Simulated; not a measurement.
# A thicker film of ZnSe (110) from five thinner ones

In a field along its normal an insulating film takes a dipole p. Written as a length, p/(ε₀AE), it should grow by 1 − 1/ε for each ångström added.

Set-up. Plane waves with PAW datasets (the program's set soft_2), PBEsol; zincblende films relaxed at a bulk in-plane lattice constant near the measured one, then held in weak fields of both signs with a dipole correction (A is the cell's area, E the outer field).

| run | distance between the outer atoms (Å) | p/(ε₀AE) (Å) |
| --- | --- | --- |
| 5 units | 8.236 | 8.978 |
| 6 units | 10.243 | 10.700 |
| 8 units | 14.202 | 14.125 |
| 9 units | 16.180 | 15.839 |
| 12 units | 22.125 | 20.983 |
| 16 units | 30.054 | ? |

Q: Estimate the withheld value from the rows shown.

A least-squares line through the 5 rows shown has slope 0.8647 and intercept 1.8487; no row lies more than 0.008 Å off it. That slope means ε = 1/(1 − 0.8647) = 7.39. At 30.054 it gives 0.8647 × 30.054 + 1.8487 = 27.836 Å, beyond the rows fitted. Rounding and scatter of the rows alone allow about ±0.017 Å there.

The run itself gives 27.848 Å: a miss of +0.012 Å, or 0.0 % of the value. The length is met to within 1 %, though ε is more sensitive than the length: the two thickest films give ε = 7.45.

Caveats: This is the electronic response alone. A unit is one step of the cut along the normal (a plane, a pair of planes or a cell), and the layers relax along it, away from their bulk spacing where the functional's lattice constant differs from the one held.

Measured cost of this study's runs, whether or not they are used above (PBEsol, ZnSe, k-mesh 8×6×1, cutoff 420 eV), all on 16 threads of Arm Neoverse V1, shared host:

| run | atoms | runs | wall time |
| --- | --- | --- | --- |
| relaxation of atoms | 10 | 3 | 29 to 60 s each |
| SCF | 10 | 3 | 15 to 17 s each |
| relaxation of atoms | 12 | 1 | 85 s |
| SCF | 12 | 3 | 23 to 24 s each |
| relaxation of atoms | 16 | 3 | 70 s to 2.5 min each |
| SCF | 16 | 3 | 38 to 43 s each |
| relaxation of atoms | 18 | 1 | 3 min |
| SCF | 18 | 3 | 44 to 51 s each |
| relaxation of atoms | 24 | 3 | 2.6 to 5.3 min each |
| SCF | 24 | 3 | 81 to 90 s each |
| relaxation of atoms | 32 | 1 | 11 min |
| SCF and DOS | 32 | 1 | 2.5 min |
| SCF | 32 | 2 | 2.6 min each |
